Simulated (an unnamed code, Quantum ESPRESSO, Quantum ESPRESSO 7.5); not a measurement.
# W2COS MXene, 1 layer in a field-effect set-up

Wanted: induced charge and band edges of W2COS MXene, 1 layer beside a charged plate.

Calculated with Quantum ESPRESSO 7.5; plane-wave DFT, PBE, GBRV ultrasoft pseudopotentials (geometry by the unnamed code with PAW datasets; geometry under PBE).

## (1) The structure

The cell holds 5 atoms: 1 S, 2 W, 1 C and 1 O. Its edges and angles: a = 3.125 Å, b = 3.125 Å, c = 27.317 Å, α = 90.0°, β = 90.0°, γ = 120.0°. It derives from W2COS. Vacuum lies along c.

## (2) Relaxation with the unnamed code

The geometry comes first, from a plane-wave PAW code, so that the later runs on this slab share one structure.

input.yaml reads:

```yaml
crystal:
  lattice:
    - [3.125408, 0.0, 0.0]
    - [-1.562704, 2.7066827252, 0.0]
    - [0.0, 0.0, 27.3172382404]
  atoms:
    - { symbol: S, position: [0.3333333333, 0.6666666667, 0.4026761382] }
    - { symbol: W, position: [0.6666666667, 0.3333333333, 0.4664395283] }
    - { symbol: C, position: [0.0, 0.0, 0.511583284] }
    - { symbol: W, position: [0.3333333333, 0.6666666667, 0.5567270397] }
    - { symbol: O, position: [0.6666666667, 0.3333333333, 0.5973238618] }
kpoints:
  mp_grid: { grid: [12, 12, 1] }
hamiltonian:
  xc: pbe
scf:
  occupations: { method: fermi_dirac, width: 0.05 }
  convergence: { dr2_threshold: 1.0e-08 }
efield:
  axis: 3
  dipole_correction: true
  ramp_position: 0.97
  ramp_width: 0.04
relax:
  f_tol: 0.01
  cell: { fix: [c, alpha, beta] }
output:
  write_potential: true
  write_density: true
  volumetric_format: npy
```

Launch:

```console
> dft run input.yaml --threads 4 --pin off --max-ram 8192MiB --backend cpu --events-out ev --progress --plain --runs-dir out
```

Numbers of over 12 decimals in the logs are rounded to 6 here.

The program printed:

```text
Warning: relax.cell: scf.convergence.dr2_threshold = 1e-8 eV is looser than the 5e-10 eV advised for a relaxation that steers and ends on the stress (1e-10 eV for each atom of the cell: 5). What an SCF threshold leaves in a stress goes as its square root, and in the free energy as the threshold itself, and one threshold admits the most on a small cell: [figures from the program's tests cut] Set scf.convergence.dr2_threshold to 5e-10 eV or tighter. The threshold is an SCF's pass mark: one that does not reach it within its budget of iterations ends unconverged, or closes short of it on a stop that the run arms, and scf.convergence.dr2_threshold's page says what that costs each kind of run
Engine: dft, aarch64-unknown-linux-gnu
Pseudopotentials: kind: paw
Pseudopotential: S, paw, valence charge 6, recommended cutoff 420 eV (normal), S.paw
Pseudopotential: W, paw, valence charge 14, recommended cutoff 420 eV (normal), W.paw
Pseudopotential: C, paw, valence charge 4, recommended cutoff 420 eV (normal), C.paw
Pseudopotential: O, paw, valence charge 6, recommended cutoff 420 eV (normal), O.paw
Functional definition: PBE
  parameter kappa = 0.804
  parameter beta = 0.066725
  exchange = pbe_x(kappa = kappa, mu = beta*pi^2/3)
  correlation = pbe_c(beta = beta)
Crystal: 5 atoms, lattice volume = 231.090 Å³
Basis set: ecut = 420 eV, 4507 PW (Γ), exchange–correlation on 48×48×384 points (8 copies of the dense FFT grid, shifted against one another)
Bands: 27, of which v1, the nominal top of the filled ones, is band 22 counted from 1 (21 counted from 0)
Symmetry: 6 space group operations
Space group: P3m1 (ITA 156), of the structure as read, at distance tolerance 6.1e-5 Å
k-points: 19 of 144 (time reversal used)
Non-local potential: S, projectors of the file, l = 0: 2, l = 1: 2, l = 2: 2
Non-local potential: W, projectors of the file, l = 0: 3, l = 1: 2, l = 2: 2, l = 3: 1
Non-local potential: C, projectors of the file, l = 0: 2, l = 1: 2, l = 2: 1
Non-local potential: O, projectors of the file, l = 0: 2, l = 1: 2, l = 2: 1
PAW form: soft (Blöchl's): semilocal exchange-correlation on the pseudo side does not see the compensation charge
PAW one-centre angular grid: S, 110 points (default); XC on 64 Gauss nodes
PAW one-centre angular grid: W, 590 points (default); XC on 64 Gauss nodes
PAW one-centre angular grid: C, 110 points (default); XC on 64 Gauss nodes
PAW one-centre angular grid: O, 110 points (default); XC on 64 Gauss nodes
Initial density: superposition of atomic densities (neutral atoms: chi_scale 0, normalization atom), corrected by the library's trained network
Initial wavefunctions: pseudopotential atomic-orbital guess
Functional: x = pbe(κ = 0.804, μ = 0.219515), c = pbe(β = 0.066725)
SCF iter   1: F=—  HF=-22489.990951 eV  |F-HF|=—  |Δ(HF+E_count)|=         —  Δρ=4.34e-3  dr2=4.56e-2  ethr=1.77e-3  p=-0.023 e·Å  D=-1.84e-2 V/Å  ΔV_dip=0.50 eV  dr2_dipole=9.91e-4  V_vac-E_F(+/−)=5.58/5.08 eV  ⟨swp⟩=9.8  Hψ=3166  notcnv=0
efield: sawtooth ramp at fractional position 0.9700 (set: `efield.ramp_position`, or a place that a band, a saddle search or an elastic batch's reference lends), width 0.0400; the density the first Hamiltonian is built on has a dipole p = -0.023 e·Å; the dipole correction subtracts the counter field D = -1.84e-2 V/Å, which shifts the + side's vacuum level by +0.50 eV against the − side's; the planar-averaged density in the ramp window peaks in size at 1.1e-6 e/Å³
preconditioner: auto → LDOS  [metal: Δε(μ)=0.111 eV  Ē_g=8.339 eV  σ=0.050 eV  W_gap=0.43  n_scr=16 (ndim 8)  ℏωp=12.9 eV  f_vac=0.692  D(μ)=2.63/eV (n_scr^D=12)  β→1.0]
SCF iter   2: F=—  HF=-22489.990360 eV  |F-HF|=—  |Δ(HF+E_count)|=   5.91e-4  Δρ=2.81e-3  dr2=2.35e-2  ethr=1.04e-4  p=-0.021 e·Å  D=-1.63e-2 V/Å  ΔV_dip=0.44 eV  dr2_dipole=7.36e-4  V_vac-E_F(+/−)=5.43/4.99 eV  ⟨swp⟩=2.0  Hψ=1026  notcnv=0
SCF iter   3: F=—  HF=-22489.987029 eV  |F-HF|=—  |Δ(HF+E_count)|=   3.33e-3  Δρ=6.13e-4  dr2=9.35e-4  ethr=5.33e-5  p=-0.024 e·Å  D=-1.91e-2 V/Å  ΔV_dip=0.52 eV  dr2_dipole=1.59e-5  V_vac-E_F(+/−)=5.49/4.96 eV  ⟨swp⟩=2.1  Hψ=875  notcnv=0
SCF iter   4: F=—  HF=-22489.986950 eV  |F-HF|=—  |Δ(HF+E_count)|=   7.91e-5  Δρ=1.24e-4  dr2=7.29e-5  ethr=2.13e-6  p=-0.024 e·Å  D=-1.90e-2 V/Å  ΔV_dip=0.52 eV  dr2_dipole=1.07e-5  V_vac-E_F(+/−)=5.48/4.96 eV  ⟨swp⟩=2.9  Hψ=888  notcnv=0
SCF iter   5: F=—  HF=-22489.986966 eV  |F-HF|=—  |Δ(HF+E_count)|=   1.58e-5  Δρ=3.15e-5  dr2=3.11e-6  ethr=1.66e-7  p=-0.024 e·Å  D=-1.91e-2 V/Å  ΔV_dip=0.52 eV  dr2_dipole=1.41e-7  V_vac-E_F(+/−)=5.48/4.96 eV  ⟨swp⟩=2.4  Hψ=771  notcnv=0
SCF iter   6: F=—  HF=-22489.986981 eV  |F-HF|=—  |Δ(HF+E_count)|=   1.52e-5  Δρ=1.09e-5  dr2=1.33e-6  ethr=7.06e-9  p=-0.024 e·Å  D=-1.91e-2 V/Å  ΔV_dip=0.52 eV  dr2_dipole=2.30e-7  V_vac-E_F(+/−)=5.48/4.96 eV  ⟨swp⟩=2.8  Hψ=1067  notcnv=0
SCF iter   7: F=—  HF=-22489.986981 eV  |F-HF|=—  |Δ(HF+E_count)|=   1.54e-7  Δρ=2.76e-6  dr2=1.54e-8  ethr=3.02e-9  p=-0.024 e·Å  D=-1.91e-2 V/Å  ΔV_dip=0.52 eV  dr2_dipole=4.01e-10  V_vac-E_F(+/−)=5.48/4.96 eV  ⟨swp⟩=1.9  Hψ=648  notcnv=0
SCF iter   8: F=-22489.986981 eV  HF=-22489.986981 eV  |F-HF|=2.85e-8  |Δ(HF+E_count)|=   1.20e-7  Δρ=7.61e-7  dr2=3.62e-9  ethr=2.27e-11  p=-0.024 e·Å  D=-1.91e-2 V/Å  ΔV_dip=0.52 eV  dr2_dipole=5.74e-10  V_vac-E_F(+/−)=5.48/4.96 eV  ⟨swp⟩=11.8  Hψ=4401  notcnv=0
SCF 1 converged in 8 iterations: F = -22489.986981 eV  dr2 = 3.62e-9
  greatest PAW one-centre occupation: 1.000 electrons in one spin orbital (limit 2), on the W atom at site 3 (counted from 0), in its partial waves of l = 0
relax step   1: F+E_penalty+E_count = -22489.98698123 eV  Δ(F+E_penalty+E_count) = +0.000e0 eV  max|allowed force component| = 1.852e0 eV/Å  Δτ_max = 0.0000 Å  P = -2.541 GPa  Ω = 231.090 Å³  fix = [c, alpha, beta]  reactions: c -4.386 GPa  (8 SCF iters, accepted)
Crystal: 5 atoms, lattice volume = 233.390 Å³
Initial density: handed on by an earlier stage of this run
Initial wavefunctions: those handed on with the density
iter 1 solved again at ethr=9.14e-4 eV; its pass at ethr=3.10e-3 eV (dr2=4.02e-1 eV) is discarded
SCF iter   1: F=—  HF=-22490.388168 eV  |F-HF|=—  |Δ(HF+E_count)|=         —  Δρ=1.14e-2  dr2=4.08e-1  ethr=9.14e-4  p=-0.025 e·Å  D=-1.91e-2 V/Å  ΔV_dip=0.52 eV  dr2_dipole=3.90e-2  V_vac-E_F(+/−)=5.62/5.10 eV  ⟨swp⟩=1.1  Hψ=3957  notcnv=0
[...]
relax step   4: F+E_penalty+E_count = -22490.36892227 eV  Δ(F+E_penalty+E_count) = -2.623e-2 eV  max|allowed force component| = 2.756e-1 eV/Å  Δτ_max = 0.0566 Å  P = -0.514 GPa  Ω = 240.261 Å³  energy of the carried Pulay correction = -5.024e-3 eV  fix = [c, alpha, beta]  reactions: c -0.581 GPa  (8 SCF iters, accepted)
[...]
relax step   5: F+E_penalty+E_count = -22490.37286368 eV  Δ(F+E_penalty+E_count) = -3.941e-3 eV  max|allowed force component| = 9.877e-2 eV/Å  Δτ_max = 0.0114 Å  P = +0.012 GPa  Ω = 239.306 Å³  energy of the carried Pulay correction = -4.511e-3 eV  fix = [c, alpha, beta]  reactions: c +0.003 GPa  (7 SCF iters, accepted)
[...]
relax step   6: F+E_penalty+E_count = -22490.37267458 eV  Δ(F+E_penalty+E_count) = +1.891e-4 eV  max|allowed force component| = 1.111e-1 eV/Å  Δτ_max = 0.0069 Å  P = +0.035 GPa  Ω = 239.403 Å³  energy of the carried Pulay correction = -4.563e-3 eV  fix = [c, alpha, beta]  (6 SCF iters, rejected (line search))
[...]
relax step   7: F+E_penalty+E_count = -22490.37307665 eV  Δ(F+E_penalty+E_count) = -2.130e-4 eV  max|allowed force component| = 1.271e-3 eV/Å  Δτ_max = 0.0022 Å  P = -0.006 GPa  Ω = 239.342 Å³  energy of the carried Pulay correction = -4.530e-3 eV  fix = [c, alpha, beta]  reactions: c -0.021 GPa  (6 SCF iters, accepted)
Initial wavefunctions: pseudopotential atomic-orbital guess (no wavefunctions were taken with the density)
iter 1 solved again at ethr=4.60e-7 eV; its pass at ethr=3.10e-3 eV (dr2=2.03e-4 eV) is discarded
SCF iter   1: F=—  HF=-22490.377628 eV  |F-HF|=—  |Δ(HF+E_count)|=         —  Δρ=1.52e-4  dr2=7.04e-6  ethr=4.60e-7  p=-0.039 e·Å  D=-2.96e-2 V/Å  ΔV_dip=0.81 eV  dr2_dipole=5.18e-8  V_vac-E_F(+/−)=5.75/4.94 eV  ⟨swp⟩=4.4  Hψ=4699  notcnv=0
efield: sawtooth ramp at fractional position 0.9700 (set: `efield.ramp_position`, or a place that a band, a saddle search or an elastic batch's reference lends), width 0.0400; the density the first Hamiltonian is built on has a dipole p = -0.039 e·Å; the dipole correction subtracts the counter field D = -2.96e-2 V/Å, which shifts the + side's vacuum level by +0.81 eV against the − side's; the planar-averaged density in the ramp window peaks in size at 2.6e-6 e/Å³
preconditioner: auto → LDOS  [metal: Δε(μ)=0.106 eV  Ē_g=8.515 eV  σ=0.050 eV  W_gap=0.43  n_scr=16 (ndim 8)  ℏωp=12.7 eV  f_vac=0.707  D(μ)=1.18/eV (n_scr^D=8)  β→1.0]
SCF iter   2: F=—  HF=-22490.378708 eV  |F-HF|=—  |Δ(HF+E_count)|=   1.08e-3  Δρ=6.66e-5  dr2=9.67e-6  ethr=1.60e-8  p=-0.039 e·Å  D=-2.96e-2 V/Å  ΔV_dip=0.81 eV  dr2_dipole=4.48e-7  V_vac-E_F(+/−)=5.75/4.94 eV  ⟨swp⟩=3.9  Hψ=1316  notcnv=0
SCF iter   3: F=—  HF=-22490.378707 eV  |F-HF|=—  |Δ(HF+E_count)|=   1.52e-6  Δρ=2.45e-5  dr2=2.24e-6  ethr=1.60e-8  p=-0.039 e·Å  D=-2.96e-2 V/Å  ΔV_dip=0.81 eV  dr2_dipole=2.75e-7  V_vac-E_F(+/−)=5.75/4.94 eV  ⟨swp⟩=2.0  Hψ=780  notcnv=0
SCF iter   4: F=—  HF=-22490.378706 eV  |F-HF|=—  |Δ(HF+E_count)|=   2.87e-7  Δρ=8.37e-6  dr2=1.88e-7  ethr=5.10e-9  p=-0.039 e·Å  D=-2.96e-2 V/Å  ΔV_dip=0.81 eV  dr2_dipole=9.25e-9  V_vac-E_F(+/−)=5.75/4.94 eV  ⟨swp⟩=2.1  Hψ=625  notcnv=0
SCF iter   5: F=-22490.378707 eV  HF=-22490.378707 eV  |F-HF|=5.82e-8  |Δ(HF+E_count)|=   4.35e-7  Δρ=1.45e-6  dr2=5.22e-9  ethr=2.27e-11  p=-0.039 e·Å  D=-2.96e-2 V/Å  ΔV_dip=0.81 eV  dr2_dipole=2.90e-11  V_vac-E_F(+/−)=5.75/4.94 eV  ⟨swp⟩=13.3  Hψ=5153  notcnv=0
SCF 8 converged in 5 iterations: F = -22490.378707 eV  dr2 = 5.22e-9
relax step   8: F+E_penalty+E_count = -22490.37870678 eV  Δ(F+E_penalty+E_count) = -5.630e-3 eV  max|allowed force component| = 1.592e-3 eV/Å  Δτ_max = 0.0000 Å  P = +0.027 GPa  Ω = 239.342 Å³  fix = [c, alpha, beta]  reactions: c -0.003 GPa  stress off target by 4.20e-2 GPa on what of the cell is left free  SCF on the basis re-selected at this cell (its energy is not comparable with the rows above)  (5 SCF iters)
basis re-selected at this cell: Δ(F+E_penalty+E_count) = -5.630e-3 eV, ΔP = +0.033 GPa vs the last step (what re-selecting the basis moved, of the pressure what is left beyond the Pulay correction that the steps carried, after the strain that the cell walked since its last selection, with what the two solves' SCF thresholds leave and, on support functions, any second-order correction that the steps lacked; it is no m [...]
WARN: The output density's exchange-correlation potential varies sharply where the density is thin. Do not read a vacuum level from v_tot or v_xc, or from such a field of the output density. On a cell that repeats whose density bears no net charge and no dipole along the vacuum's axis use v_es (v_loc + v_h of the components); under efield.dipole_correction with no amplitude use v_es + v_field, which holds any externa [...]
SCF converged after 5 iterations
Free energy (F): -22490.378707 eV
Harris-Foulkes:  -22490.378707 eV  (|F-HF|=5.82e-8)
Internal energy: -22490.368084 eV  (E = F + TS)
E sigma→0 (E₀):  -22490.373395 eV
Entropy (-TS):   -0.010623 eV (-2.125 meV/atom)
Fermi energy:    0.329319 eV
Dipole field:    D = -0.029581 V/Å  (p = -0.039126 e·Å, saw-weighted, corrected)
Work function:   Φ+ = 5.7519 eV   Φ− = 4.9439 eV
Levels:          The Fermi level and band energies are counted from a zero that moves with the ramp; work functions are not
--- Per-component energies (eV) ---
  E_band       = -958.602732
  E_kinetic    = 1273.614780
  E_local      = -59263.688778  (includes V_loc(G=0)·N_el)
  E_nonlocal   = 102.848383
  E_hartree    = 28971.980145
  E_xc         = -753.573443
  E_vxc        = -719.698503  (∫ρ·V_xc dr)
  E_paw        = -17981.585868  (= ΣΔE_a)
  E_vpaw       = -296.285220  (= ΣTr[D̂ρ^β])
  E_aug_tail   = 0.002300  (compensation charges beyond the density's cutoff)
  E_efield     = 0.000579  (sawtooth field / dipole correction)
  E_vefield    = 0.645428  (∫n·V_field dr)
  E_ewald      = 25160.033819
  E_smearing   = -0.010623  (= −TS)
  E_closure    = -0.000000  (closes the sum)
  Σ components = -22490.378707   (vs F -22490.378707, Δ=0.00e0)
--- Forces (eV/Å), atoms counted from 1 ---
  atom   1  S      0.00000000    -0.00000000     0.00096632
  atom   2  W      0.00000000    -0.00000000     0.00143048
  atom   3  C      0.00000000     0.00000000    -0.00137720
  atom   4  W     -0.00000000     0.00000000    -0.00160057
  atom   5  O      0.00000000    -0.00000000     0.00053773
  max |Σ_I F_I| component: 4.32e-5 eV/Å
--- Stress (GPa, compression-positive) ---
        0.042023       0.000000      -0.000000
        0.000000       0.042023       0.000000
       -0.000000       0.000000      -0.003436
  P = ⅓ Tr σ = 0.0269 GPa (0.269 kbar)
--- Band table (eV; the first three rows and the last of 19) ---
  k-point 0: bands = [... 18 lower, -2.2774, -2.2774, -0.9474, -0.9474, -0.7125, 0.9668, 0.9668, 1.4259, ... 1 higher]
  k-point 1: bands = [... 18 lower, -2.4419, -2.3661, -1.4258, -0.7622, -0.2897, 1.0328, 1.0972, 1.7180, ... 1 higher]
  k-point 2: bands = [... 18 lower, -2.5624, -2.3250, -1.9864, -0.5442, 0.1192, 1.0739, 1.5482, 2.0177, ... 1 higher]
  k-point 18: bands = [... 18 lower, -4.1516, -4.0243, -0.5763, -0.3291, -0.0122, 1.7195, 2.2419, 2.5771, ... 1 higher]
--- Relaxed structure (7 steps of the walk, 6 accepted, 1 SCFs on fresh bases) ---
  F+E_penalty+E_count = -22490.37870678 eV   max|allowed force component| = 1.592e-3 eV/Å   (the final SCF, on the basis selected at the relaxed cell)
  cell:  # Å, volume = 239.3417 Å³
    - [3.180721, 0, 0]
    - [-1.590360, 2.754585, 0]
    - [0, 0, 27.3172382404]
  atoms:
    - { symbol: S, position: [0.333333, 0.666667, 0.410309] }
    - { symbol: W, position: [0.666667, 0.333333, 0.470740] }
    - { symbol: C, position: [0, 0, 0.511662] }
    - { symbol: W, position: [0.333333, 0.666667, 0.550776] }
    - { symbol: O, position: [0.666667, 0.333333, 0.591264] }
```

The job ended after 27 s (4 threads of Arm Neoverse V1, shared host; peak memory 0.58 GiB).

Relaxation path:

| step | energy less that of the first step (eV) | largest force component (eV/Å) | pressure (GPa) | volume (Å³) |
| --- | --- | --- | --- | --- |
| 1 | 0.0000 | 1.8516 | -2.54 | 231.09 |
| 2 | -0.3545 | 0.3671 | 1.40 | 233.39 |
| 3 | -0.3557 | 0.6404 | 0.42 | 242.55 |
| 4 | -0.3819 | 0.2756 | -0.51 | 240.26 |
| 5 | -0.3859 | 0.0988 | 0.01 | 239.31 |
| 6 | -0.3857 | 0.1111 | 0.03 | 239.40 |
| 7 | -0.3861 | 0.0013 | -0.01 | 239.34 |
| 8* | -0.3917 | 0.0016 | 0.03 | 239.34 |

Relaxation steps marked * repeat the geometry before them on a plane-wave basis chosen anew for their cell, so energy and pressure can jump there. Relaxation step 6 was tried and not accepted.

Forces are held to the 6 operations that the run works with; a distortion that breaks them can't arise in this run.

| cell as run | before | after | change |
| --- | --- | --- | --- |
| a (Å) | 3.125 | 3.181 | +1.8 % |
| b (Å) | 3.125 | 3.181 | +1.8 % |

The atoms that moved most (Å, along periodic axes as changes of fractional coordinates times the final cell, across vacuum about the mean position):

| atom | dx | dy | dz | length |
| --- | --- | --- | --- | --- |
| S1 | 0.000 | 0.000 | 0.208 | 0.208 |
| O5 | 0.000 | 0.000 | -0.166 | 0.166 |
| W4 | 0.000 | 0.000 | -0.163 | 0.163 |
| W2 | 0.000 | 0.000 | 0.117 | 0.117 |

Final coordinates:

```xyz
5
Lattice="3.1807 0.0000 0.0000 -1.5904 2.7546 0.0000 0.0000 0.0000 27.3172" Properties=species:S:1:pos:R:3
S     0.0000    1.8364   11.2085
W     1.5904    0.9182   12.8593
C     0.0000    0.0000   13.9772
W     0.0000    1.8364   15.0457
O     1.5904    0.9182   16.1517
```

Read from the output:

```
free energy                     : -22490.3787 eV
energy at zero smearing         : -22490.3734 eV
smearing term TS                : 0.01062 eV
Fermi energy                    : 0.3293 eV
symmetry operations             : 6
work function of the upper face : 5.752 eV
work function of the lower face : 4.944 eV
dipole along the normal         : -0.03913 e·Å
```

(Continued in part 2 of 9.)

[Logs are printed without paths, hosts, clocks, repeated set-up lines and the standing remarks that a program may print on its own settings, such as how far it seeks lower states.]

[Hosts, paths, dates, database ids (printed as entryN), source tags and the programs' standing remarks are cut or masked in the printed files.]

[Maps of the electrostatic potential energy from the unnamed code leave out the sawtooth potential of an applied field or a dipole correction, so their vacuum need not be flat; planar profiles and work functions include it.]
